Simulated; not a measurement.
# Calculated records

```
! title: A hypothetical structure for Zn2GaNiSe4
! method: DFT, PBEsol, plane-wave PAW, files of the set soft_1, scalar-relativistic, ferromagnetic start, cell and ions relaxed at zero pressure; PAW set soft_1 (and 1 further level or step)
! program: unnamed code
! settings of one run: cutoff 420 eV, 7×7×7 k-mesh, Fermi-Dirac occupations, smearing width 0.05 eV, collinear spin, PAW set soft 1, starting moments 0 0 0 0 0 0 0 1 μB
! cost: 2 runs, 6.8 min in all on 4 threads of Arm Neoverse V1, shared host (the runs of this entry)
! notes: The run is spin-polarised, with a total moment of 0.98 μB a cell (absolute 1.01). Bands cross the Fermi level, so it is a metal or semimetal at this level.
! space group, relaxed: I-42m
! conventional cell: a = 5.564, b = 5.564, c = 11.169 Å; α = 90.0°, β = 90.0°, γ = 90.0°
! volume per atom: 21.61 Å³ (guess 22.43)
! total moment: 0.98 μB in the cell of 8 atoms
CELL_PARAMETERS angstrom
-2.78216 2.78216 5.58428
2.78216 -2.78216 5.58428
2.78216 2.78216 -5.58428
ATOMIC_POSITIONS crystal
Se 0.36166 0.87984 0.00000
Se 0.63834 0.63834 0.51818
Se 0.87984 0.36166 0.00000
Se 0.12016 0.12016 0.48182
Ga 0.50000 0.50000 0.00000
Zn 0.25000 0.75000 0.50000
Zn 0.75000 0.25000 0.50000
Ni 0.00000 0.00000 0.00000
```

[Logs are printed without paths, hosts, clocks, repeated set-up lines and the standing remarks that a program may print on its own settings, such as how far it seeks lower states.]

[Hosts, paths, dates, database ids (printed as entryN), source tags and the programs' standing remarks are cut or masked in the printed files.]
